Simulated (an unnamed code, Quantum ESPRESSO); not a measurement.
# 2H-WTe2, 1 layer, rectangular cell: the energy at a withheld member of a series

**Set-up.** Quantum ESPRESSO 7.5, PBE, GBRV ultrasoft. Cell and atoms are first relaxed; each strained cell is then held, the other axis too, and the atoms relax in it. A periodic run with 15 Å of vacuum in the starting cell gives the vacuum levels, and bands follow along a path. The series steps strain along the second axis. Energies count from the lowest.

| strain along the second axis | energy (eV) |
| --- | --- |
| -4 % | 0.1123 |
| -3 % | 0.0628 |
| -2 % | 0.0283 |
| -1 % | 0.0076 |
| 0 % | 0.0000 |
| 1 % | 0.0045 |
| 2 % | 0.0203 |
| 3 % | 0.0466 |

**Question.** What is the energy at 4 %?

**Worked estimate.** The rows at 2 % and 3 % give a slope of (0.0466 − (0.0203))/(3 − (2)) = 0.0263, so a straight line gives 0.0729 eV. A parabola through these and the row at 1 % gives 0.0834 eV.

**Check.** 0.0829 eV. The line misses by −0.0100 and the parabola by +0.0005 eV. The parabola does better.

**Limits.** Semilocal gaps are too small; the 1×1 cell can't ripple over many cells under compression as a free sheet would. No spin-orbit coupling.

Wall times in the study that this comes from, which may hold more runs than are used here (PBE, Te2W, 6 atoms), all on 4 MPI ranks of Arm Neoverse V1, shared host:

| program | run | k-mesh | cutoff | runs | wall time |
| --- | --- | --- | --- | --- | --- |
| Quantum ESPRESSO's pw.x | relaxation of atoms | 8×6×1 | 50 Ry | 9 | 1.8 to 8 min each |
| Quantum ESPRESSO's pw.x | SCF | 8×6×1 | 40 Ry | 9 | 69 s to 1.7 min each |
| Quantum ESPRESSO's pp.x | post-processing | – | – | 9 | 1.3 to 1.4 s each |
| Quantum ESPRESSO's pw.x | bands at fixed density | – | 40 Ry | 9 | 96 s to 1.8 min each |

Each time is that of one step. Some steps read the files of earlier runs, which need not all be listed here.
